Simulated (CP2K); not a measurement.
# NEXAFS of dicyanamide from linear-response TDDFT, part 2 of 2

Aim: the absorption lines of gas-phase dicyanamide (C K and N K edges), atom by atom, and how they depend on functional, basis and the core-level correction.

CP2K 2026.2; core excitations of dicyanamide by linear-response TDDFT with core-valence separation.

So far. Step 2 (Geometry): The optimisation converged. Bond lengths (Å): N1–C2 1.186, C2–N3 1.312, N3–C4 1.313, C4–N5 1.186. Step 4 (GW2X correction, C K edge): Against PBEh(45%) in aug-cc-pVTZ, the leading line moves by +4.85 eV, to 288.01 eV.

## (5) N K edge, PBEh(45%), aug-cc-pVTZ

Level of this step: core excitations by linear-response TDDFT with core-valence separation, all-electron GAPW, PBEh(45%) (CP2K).

One atom of each bonding pattern is excited: N1 (bonded to C), counted 2 times and N3 (bonded to 2 C).

Contents of run.inp:

```
&GLOBAL
  PROJECT mol
  RUN_TYPE ENERGY
  PRINT_LEVEL LOW
  PREFERRED_DIAG_LIBRARY SCALAPACK
&END GLOBAL
&FORCE_EVAL
  &DFT
    BASIS_SET_FILE_NAME EMSL_BASIS_SETS
    POTENTIAL_FILE_NAME POTENTIAL
    AUTO_BASIS RI_XAS MEDIUM
    CHARGE -1
    &MGRID
      CUTOFF 300
      REL_CUTOFF 50
      NGRIDS 5
    &END MGRID
    &QS
      METHOD GAPW
    &END QS
    &POISSON
      PERIODIC NONE
      PSOLVER WAVELET
    &END POISSON
    &SCF
      SCF_GUESS RESTART
      EPS_SCF 1.0E-07
      MAX_SCF 60
    &END SCF
    &XC
      &XC_FUNCTIONAL
        &HYB_GGA_XC_PBEH
          _BETA 0.45
        &END HYB_GGA_XC_PBEH
      &END XC_FUNCTIONAL
      &HF
        FRACTION 0.45
        &MEMORY
          MAX_MEMORY 3600
        &END MEMORY
      &END HF
    &END XC
    &XAS_TDP
      &DONOR_STATES
        DEFINE_EXCITED BY_INDEX
        ATOM_LIST 1 3
        STATE_TYPES 1s 1s
        N_SEARCH 5
        LOCALIZE
      &END DONOR_STATES
      TAMM_DANCOFF T
      N_EXCITED 30
      GRID N 150 200
      &KERNEL
        RI_REGION 3
        &XC_FUNCTIONAL
          &HYB_GGA_XC_PBEH
            _BETA 0.45
          &END HYB_GGA_XC_PBEH
        &END XC_FUNCTIONAL
        &EXACT_EXCHANGE
          FRACTION 0.45
        &END EXACT_EXCHANGE
      &END KERNEL
    &END XAS_TDP
    &LOCALIZE
    &END LOCALIZE
  &END DFT
  &SUBSYS
    &CELL
      ABC 13 13 13
      PERIODIC NONE
    &END CELL
    &TOPOLOGY
      &CENTER_COORDINATES
      &END CENTER_COORDINATES
    &END TOPOLOGY
    &COORD
      N    -2.200565   -0.679681    0.022053
      C    -1.141938   -0.172095   -0.143114
      N    -0.045924    0.489058   -0.429687
      C     1.135673    0.238743    0.084682
      N     2.252755    0.123974    0.466065
    &END COORD
    &KIND N
      BASIS_SET aug-cc-pVTZ
      POTENTIAL ALL
    &END KIND
    &KIND C
      BASIS_SET aug-cc-pVTZ
      POTENTIAL ALL
    &END KIND
  &END SUBSYS
&END FORCE_EVAL
```

Started as:

```sh
> OMP_NUM_THREADS=2 cp2k.psmp -i run.inp -o run.out
```

Numbers of over 12 decimals in the logs are rounded to 6 here.

The log of the run:

```text
 [... SCF ...]
 Total energy:                                              -240.302562
 [...]
  # Start of calculations for donor state of type 1s for atom   1 of kind N
    The following localized MO(s) have been associated with the donor state(s)
    based on the overlap with the components of a minimal STO basis:
                                             Spin   MO index     overlap(sum)
                                                1          3          1.00633
[...]
Mulliken population analysis retricted to the associated MO(s) yields:
                                                  Spin  MO index     charge
                                                     1         1      1.003
    Calculations done:
    First singlet XAS excitation energy (eV):                397.738813
  !===========================================================================!
  !     End of TDDFPT driven X-rays absorption spectroscopy calculations      !
  !===========================================================================!
 ENERGY| Total FORCE_EVAL ( QS ) energy [hartree]           -240.302562
```

Wall time 36 s (2 threads of Arm Neoverse V1, shared host); peak memory 3 GiB.

230 basis functions. The leading line of an atom is its first one with 35 % of the strongest within 2.5 eV of its lowest line over the strength cut. The first lines with a strength over 0.0015, states within 0.01 eV together:

| atom | energy (eV) | states | strength, one atom |
| --- | --- | --- | --- |
| N1 (bonded to C), 2 alike | 395.47 | 1 | 0.0512 |
|  | 396.06 | 1 | 0.0470 |
|  | 397.71 | 1 | 0.0026 |
|  | 398.55 | 1 | 0.0017 |
|  | 399.03 | 1 | 0.0017 |
|  | 399.81 | 1 | 0.0041 |
|  | 399.87 | 1 | 0.0016 |
| N3 (bonded to 2 C) | 397.74 | 1 | 0.0032 |
|  | 398.66 | 1 | 0.0064 |
|  | 398.82 | 1 | 0.0176 |
|  | 398.90 | 1 | 0.0069 |
|  | 398.97 | 2 | 0.0027 |
|  | 399.86 | 1 | 0.0338 |
|  | 400.60 | 1 | 0.0055 |

On this uncorrected scale the thresholds (GW2X ionisation energy less its shift, from the run below) lie at N1 394.9 and N3 396.0 eV; lines above them are discretised continuum.

Broadened with Gaussians of full width 0.5 eV, alike atoms added (oscillator strength per eV; rows of zeros left out):

| E (eV) | sum | N1 | N3 |
| --- | --- | --- | --- |
| 394.75 | 0.001 | 0.001 | 0.000 |
| 395.00 | 0.018 | 0.018 | 0.000 |
| 395.25 | 0.115 | 0.115 | 0.000 |
| 395.50 | 0.194 | 0.194 | 0.000 |
| 395.75 | 0.141 | 0.141 | 0.000 |
| 396.00 | 0.178 | 0.178 | 0.000 |
| 396.25 | 0.118 | 0.118 | 0.000 |
| 396.50 | 0.023 | 0.023 | 0.000 |
| 396.75 | 0.005 | 0.005 | 0.000 |
| 397.00 | 0.002 | 0.002 | 0.000 |
| 397.25 | 0.002 | 0.001 | 0.000 |
| 397.50 | 0.010 | 0.007 | 0.003 |
| 397.75 | 0.018 | 0.012 | 0.006 |
| 398.00 | 0.009 | 0.006 | 0.003 |
| 398.25 | 0.007 | 0.003 | 0.003 |
| 398.50 | 0.031 | 0.008 | 0.023 |
| 398.75 | 0.064 | 0.008 | 0.056 |
| 399.00 | 0.050 | 0.007 | 0.043 |
| 399.25 | 0.015 | 0.004 | 0.011 |
| 399.50 | 0.024 | 0.008 | 0.016 |
| 399.75 | 0.079 | 0.023 | 0.056 |
| 400.00 | 0.076 | 0.025 | 0.051 |
| 400.25 | 0.027 | 0.012 | 0.015 |
| 400.50 | 0.019 | 0.009 | 0.010 |
| 400.75 | 0.036 | 0.023 | 0.013 |
| 401.00 | 0.056 | 0.035 | 0.021 |
| 401.25 | 0.037 | 0.019 | 0.019 |
| 401.50 | 0.010 | 0.005 | 0.005 |
| 401.75 | 0.007 | 0.005 | 0.003 |
| 402.00 | 0.018 | 0.011 | 0.007 |
| 402.25 | 0.034 | 0.021 | 0.013 |
| 402.50 | 0.034 | 0.017 | 0.017 |
| 402.75 | 0.021 | 0.006 | 0.016 |
| 403.00 | 0.020 | 0.010 | 0.010 |
| 403.25 | 0.036 | 0.024 | 0.012 |
| 403.50 | 0.035 | 0.020 | 0.015 |
| 403.75 | 0.021 | 0.011 | 0.010 |
| 404.00 | 0.024 | 0.004 | 0.021 |
| 404.25 | 0.035 | 0.001 | 0.035 |
| 404.50 | 0.026 | 0.004 | 0.021 |
| 404.75 | 0.032 | 0.022 | 0.010 |
| 405.00 | 0.035 | 0.027 | 0.007 |
| 405.25 | 0.039 | 0.009 | 0.029 |
| 405.50 | 0.057 | 0.005 | 0.052 |
| 405.75 | 0.049 | 0.022 | 0.027 |
| 406.00 | 0.043 | 0.039 | 0.004 |

## (6) GW2X correction, N K edge

Changed: GW2X switched on. The orbitals of the earlier run with this functional and basis are copied in, so most of the SCF is skipped.

Changes to run.inp since step 5:

```diff
@@ -64,2 +64,4 @@
       &END KERNEL
+      &GW2X
+      &END GW2X
     &END XAS_TDP
```

The log of the run:

```text
 [... SCF ...]
 Total energy:                                              -240.302562
 [...]
  # Start of calculations for donor state of type 1s for atom   1 of kind N
    The following localized MO(s) have been associated with the donor state(s)
    based on the overlap with the components of a minimal STO basis:
                                             Spin   MO index     overlap(sum)
                                                1          3          1.00633
[...]
6                        0.002099
      Final GW2X shift for this donor MO (eV):   3.009199
    Calculations done:
    First singlet XAS excitation energy (eV):                400.748012
    Ionization potentials for XPS (GW2X):                    399.038041
  !===========================================================================!
  !     End of TDDFPT driven X-rays absorption spectroscopy calculations      !
  !===========================================================================!
 ENERGY| Total FORCE_EVAL ( QS ) energy [hartree]           -239.172248
```

The job ended after 40 s (2 threads; peak memory 3.4 GiB).

The closing ENERGY line (-239.172 Ha) differs from the SCF total energy (-240.303 Ha); it is printed after the GW2X step and isn't used here.

Against PBEh(45%) in aug-cc-pVTZ, the leading lines move by +3.12 eV (N1, to 398.59) and +3.00 eV (N3, to 401.82).

| atom | GW2X shift (eV) | core ionisation energy (eV) | leading line (eV) | term value (eV) |
| --- | --- | --- | --- | --- |
| N1 | 3.12 | 398.03 | 398.59 | -0.56 |
| N3 | 3.01 | 399.04 | 401.82 | -2.78 |

## (7) Another functional, C K edge

Changed: functional from PBEh(45%) to PBE.

Contents of run.inp:

```
&GLOBAL
  PROJECT mol
  RUN_TYPE ENERGY
  PRINT_LEVEL LOW
  PREFERRED_DIAG_LIBRARY SCALAPACK
&END GLOBAL
&FORCE_EVAL
  &DFT
    BASIS_SET_FILE_NAME EMSL_BASIS_SETS
    POTENTIAL_FILE_NAME POTENTIAL
    AUTO_BASIS RI_XAS MEDIUM
    CHARGE -1
    &MGRID
      CUTOFF 300
      REL_CUTOFF 50
      NGRIDS 5
    &END MGRID
    &QS
      METHOD GAPW
    &END QS
    &POISSON
      PERIODIC NONE
      PSOLVER WAVELET
    &END POISSON
    &SCF
      SCF_GUESS ATOMIC
      EPS_SCF 1.0E-07
      MAX_SCF 60
    &END SCF
    &XC
      &XC_FUNCTIONAL
        &PBE
        &END PBE
      &END XC_FUNCTIONAL
    &END XC
    &XAS_TDP
      &DONOR_STATES
        DEFINE_EXCITED BY_INDEX
        ATOM_LIST 2
        STATE_TYPES 1s
        N_SEARCH 5
        LOCALIZE
      &END DONOR_STATES
      TAMM_DANCOFF T
      N_EXCITED 30
      GRID C 150 200
      &KERNEL
        RI_REGION 3
        &XC_FUNCTIONAL
          &PBE
          &END PBE
        &END XC_FUNCTIONAL
      &END KERNEL
    &END XAS_TDP
    &LOCALIZE
    &END LOCALIZE
  &END DFT
  &SUBSYS
    &CELL
      ABC 13 13 13
      PERIODIC NONE
    &END CELL
    &TOPOLOGY
      &CENTER_COORDINATES
      &END CENTER_COORDINATES
    &END TOPOLOGY
    &COORD
      N    -2.200565   -0.679681    0.022053
      C    -1.141938   -0.172095   -0.143114
      N    -0.045924    0.489058   -0.429687
      C     1.135673    0.238743    0.084682
      N     2.252755    0.123974    0.466065
    &END COORD
    &KIND N
      BASIS_SET aug-cc-pVTZ
      POTENTIAL ALL
    &END KIND
    &KIND C
      BASIS_SET aug-cc-pVTZ
      POTENTIAL ALL
    &END KIND
  &END SUBSYS
&END FORCE_EVAL
```

The log of the run:

```text
 [... SCF ...]
 Total energy:                                              -240.323687
 [...]
  # Start of calculations for donor state of type 1s for atom   2 of kind C
    The following localized MO(s) have been associated with the donor state(s)
    based on the overlap with the components of a minimal STO basis:
                                             Spin   MO index     overlap(sum)
                                                1          5          1.02546
    The next best overlap for spin 1 is 0.00000 for MO with index    1
    Mulliken population analysis retricted to the associated MO(s) yields:
                                                  Spin  MO index     charge
                                                     1         5      1.029
    Calculations done:
    First singlet XAS excitation energy (eV):                269.122917
  !===========================================================================!
  !     End of TDDFPT driven X-rays absorption spectroscopy calculations      !
  !===========================================================================!
 ENERGY| Total FORCE_EVAL ( QS ) energy [hartree]           -240.323687
```

Run time: 61 s. Hardware: 2 threads; peak memory 1.3 GiB; 95 s of CPU time.

Against PBEh(45%) in aug-cc-pVTZ, the leading line moves by -12.44 eV, to 270.72 eV; the strength of C2's goes from 0.0646 to 0.0137, so the two may not be the same state. The next line of C2 over the strength cut lies 0.17 eV higher, against 0.41.

## (8) Another functional, N K edge

Changed: functional from PBEh(45%) to PBE. The orbitals of the earlier run with this functional and basis are copied in, so most of the SCF is skipped.

Changes to run.inp since step 5:

```diff
@@ -31,12 +31,5 @@
       &XC_FUNCTIONAL
-        &HYB_GGA_XC_PBEH
-          _BETA 0.45
-        &END HYB_GGA_XC_PBEH
+        &PBE
+        &END PBE
       &END XC_FUNCTIONAL
-      &HF
-        FRACTION 0.45
-        &MEMORY
-          MAX_MEMORY 3600
-        &END MEMORY
-      &END HF
     &END XC
@@ -56,9 +49,5 @@
         &XC_FUNCTIONAL
-          &HYB_GGA_XC_PBEH
-            _BETA 0.45
-          &END HYB_GGA_XC_PBEH
+          &PBE
+          &END PBE
         &END XC_FUNCTIONAL
-        &EXACT_EXCHANGE
-          FRACTION 0.45
-        &END EXACT_EXCHANGE
       &END KERNEL
```

The log of the run:

```text
 [... SCF ...]
 Total energy:                                              -240.323687
 [...]
  # Start of calculations for donor state of type 1s for atom   1 of kind N
    The following localized MO(s) have been associated with the donor state(s)
    based on the overlap with the components of a minimal STO basis:
                                             Spin   MO index     overlap(sum)
                                                1          3          1.01105
[...]
Mulliken population analysis retricted to the associated MO(s) yields:
                                                  Spin  MO index     charge
                                                     1         1      1.005
    Calculations done:
    First singlet XAS excitation energy (eV):                379.666137
  !===========================================================================!
  !     End of TDDFPT driven X-rays absorption spectroscopy calculations      !
  !===========================================================================!
 ENERGY| Total FORCE_EVAL ( QS ) energy [hartree]           -240.323687
```

Elapsed: 15 s, on 2 threads; peak memory 1.3 GiB.

Against PBEh(45%) in aug-cc-pVTZ, the leading line moves by -15.48 eV, to 379.99 eV; the strength of N1's goes from 0.0512 to 0.0073, so the two may not be the same state. For N3 the rule picks another line of the list in the two runs, so no shift is given. The next line of N1 over the strength cut lies 0.19 eV higher, against 0.59.

## (9) Another basis, C K edge

Changed: basis from aug-cc-pVTZ to pc-2.

Contents of run.inp:

```
&GLOBAL
  PROJECT mol
  RUN_TYPE ENERGY
  PRINT_LEVEL LOW
  PREFERRED_DIAG_LIBRARY SCALAPACK
&END GLOBAL
&FORCE_EVAL
  &DFT
    BASIS_SET_FILE_NAME EMSL_BASIS_SETS
    POTENTIAL_FILE_NAME POTENTIAL
    AUTO_BASIS RI_XAS MEDIUM
    CHARGE -1
    &MGRID
      CUTOFF 300
      REL_CUTOFF 50
      NGRIDS 5
    &END MGRID
    &QS
      METHOD GAPW
    &END QS
    &POISSON
      PERIODIC NONE
      PSOLVER WAVELET
    &END POISSON
    &SCF
      SCF_GUESS ATOMIC
      EPS_SCF 1.0E-07
      MAX_SCF 60
    &END SCF
    &XC
      &XC_FUNCTIONAL
        &HYB_GGA_XC_PBEH
          _BETA 0.45
        &END HYB_GGA_XC_PBEH
      &END XC_FUNCTIONAL
      &HF
        FRACTION 0.45
        &MEMORY
          MAX_MEMORY 3600
        &END MEMORY
      &END HF
    &END XC
    &XAS_TDP
      &DONOR_STATES
        DEFINE_EXCITED BY_INDEX
        ATOM_LIST 2
        STATE_TYPES 1s
        N_SEARCH 5
        LOCALIZE
      &END DONOR_STATES
      TAMM_DANCOFF T
      N_EXCITED 30
      GRID C 150 200
      &KERNEL
        RI_REGION 3
        &XC_FUNCTIONAL
          &HYB_GGA_XC_PBEH
            _BETA 0.45
          &END HYB_GGA_XC_PBEH
        &END XC_FUNCTIONAL
        &EXACT_EXCHANGE
          FRACTION 0.45
        &END EXACT_EXCHANGE
      &END KERNEL
    &END XAS_TDP
    &LOCALIZE
    &END LOCALIZE
  &END DFT
  &SUBSYS
    &CELL
      ABC 13 13 13
      PERIODIC NONE
    &END CELL
    &TOPOLOGY
      &CENTER_COORDINATES
      &END CENTER_COORDINATES
    &END TOPOLOGY
    &COORD
      N    -2.200565   -0.679681    0.022053
      C    -1.141938   -0.172095   -0.143114
      N    -0.045924    0.489058   -0.429687
      C     1.135673    0.238743    0.084682
      N     2.252755    0.123974    0.466065
    &END COORD
    &KIND N
      BASIS_SET pc-2
      POTENTIAL ALL
    &END KIND
    &KIND C
      BASIS_SET pc-2
      POTENTIAL ALL
    &END KIND
  &END SUBSYS
&END FORCE_EVAL
```

The log of the run:

```text
 [... SCF ...]
 Total energy:                                              -240.307637
 [...]
  # Start of calculations for donor state of type 1s for atom   2 of kind C
    The following localized MO(s) have been associated with the donor state(s)
    based on the overlap with the components of a minimal STO basis:
                                             Spin   MO index     overlap(sum)
                                                1          5          0.99768
    The next best overlap for spin 1 is 0.00000 for MO with index    1
    Mulliken population analysis retricted to the associated MO(s) yields:
                                                  Spin  MO index     charge
                                                     1         5      0.998
    Calculations done:
    First singlet XAS excitation energy (eV):                283.323652
  !===========================================================================!
  !     End of TDDFPT driven X-rays absorption spectroscopy calculations      !
  !===========================================================================!
 ENERGY| Total FORCE_EVAL ( QS ) energy [hartree]           -240.307637
```

It took 54 s on 2 threads; peak memory 1.5 GiB.

Against PBEh(45%) in aug-cc-pVTZ, the leading line moves by +0.16 eV, to 283.32 eV; the strength of C2's goes from 0.0646 to 0.0675.

| atom | energy (eV) | states | strength, one atom |
| --- | --- | --- | --- |
| C2 (bonded to 2 N), 2 alike | 283.32 | 1 | 0.0675 |
|  | 283.73 | 1 | 0.0674 |
|  | 286.07 | 1 | 0.0037 |
|  | 287.02 | 1 | 0.0071 |

## (10) Another basis, N K edge

Changed: basis from aug-cc-pVTZ to pc-1.

Changes to run.inp since step 5:

```diff
@@ -25,3 +25,3 @@
     &SCF
-      SCF_GUESS RESTART
+      SCF_GUESS ATOMIC
       EPS_SCF 1.0E-07
@@ -85,3 +85,3 @@
     &KIND N
-      BASIS_SET aug-cc-pVTZ
+      BASIS_SET pc-1
       POTENTIAL ALL
@@ -89,3 +89,3 @@
     &KIND C
-      BASIS_SET aug-cc-pVTZ
+      BASIS_SET pc-1
       POTENTIAL ALL
```

The log of the run:

```text
 [... SCF ...]
 Total energy:                                              -240.167837
 [...]
  # Start of calculations for donor state of type 1s for atom   1 of kind N
    The following localized MO(s) have been associated with the donor state(s)
    based on the overlap with the components of a minimal STO basis:
                                             Spin   MO index     overlap(sum)
                                                1          3          0.99795
[...]
Mulliken population analysis retricted to the associated MO(s) yields:
                                                  Spin  MO index     charge
                                                     1         1      0.999
    Calculations done:
    First singlet XAS excitation energy (eV):                398.628545
  !===========================================================================!
  !     End of TDDFPT driven X-rays absorption spectroscopy calculations      !
  !===========================================================================!
 ENERGY| Total FORCE_EVAL ( QS ) energy [hartree]           -240.167837
```

Elapsed: 37 s, on 2 threads; peak memory 1.2 GiB.

Against PBEh(45%) in aug-cc-pVTZ, the leading line moves by -0.07 eV, to 395.40 eV. For N3 the rule picks another line of the list in the two runs, so no shift is given.

| atom | energy (eV) | states | strength, one atom |
| --- | --- | --- | --- |
| N1 (bonded to C), 2 alike | 395.40 | 1 | 0.0529 |
|  | 395.98 | 1 | 0.0473 |
|  | 399.76 | 1 | 0.0140 |
|  | 401.71 | 1 | 0.0027 |
| N3 (bonded to 2 C) | 398.63 | 1 | 0.0270 |
|  | 398.76 | 1 | 0.0076 |
|  | 399.81 | 1 | 0.0043 |
|  | 399.84 | 1 | 0.0455 |

## (11) The C K edge level by level

| level | exact exchange (%) | C2 (eV) |
| --- | --- | --- |
| PBE | 0 | 270.72 |
| PBEh(45%) | 45 | 283.16 |
| PBEh(45%) + GW2X | 45 | 288.01 |

Leading lines.

## (12) The N K edge level by level

| level | exact exchange (%) | N1 (eV) | N3 (eV) |
| --- | --- | --- | --- |
| PBE | 0 | 379.99 | 381.71 |
| PBEh(45%) | 45 | 395.47 | 398.82* |
| PBEh(45%) + GW2X | 45 | 398.59 | 401.82* |

Leading lines; a star marks one with a weaker line over the strength cut below it.

## (13) What came out

```
C 1s ionisation energy, PBEh(45%) + GW2X  : C2 287.75 eV
N 1s ionisation energy, PBEh(45%) + GW2X  : N1 398.03 and N3 399.04 eV
C K edge, leading lines, PBEh(45%) + GW2X : C2 288.01 eV
N K edge, leading lines, PBEh(45%) + GW2X : N1 398.59 eV and N3 401.82 eV
```

**Reading.** At the C K edge the leading line of C2 moves from 270.7 eV (PBE) to 283.2 eV (PBEh(45%)); with GW2X it lies at 288.0 eV (PBEh(45%)). At the N K edge the leading line of N1 moves from 380.0 eV (PBE) to 395.5 eV (PBEh(45%)); with GW2X it lies at 398.6 eV (PBEh(45%)). At PBEh(45%) + GW2X the leading lines run from N1 (bonded to C) to N3 (bonded to 2 C) over 3.23 eV. Lines are vertical, at one geometry, with no vibrational structure. GW2X ionisation energies and lines can be off by 1 to 2 eV either way, and a good line position may hide errors that cancel. These values hold no scalar relativity, about 0.1 eV for C 1s. Rydberg lines, and the discretised continuum above threshold, depend on the basis and the box. The ion (charge -1) is isolated, with no counter-ion or solvent. In an isolated anion many lines lie above the ionisation threshold and are held only by the finite basis.

[Banner, clock and machine lines of the logs are left out without a mark of their own.]

[Logs are printed without paths, hosts, clocks, repeated set-up lines and the standing remarks that a program may print on its own settings, such as how far it seeks lower states.]

[Hosts, paths, dates, database ids (printed as entryN), source tags and the programs' standing remarks are cut or masked in the printed files.]
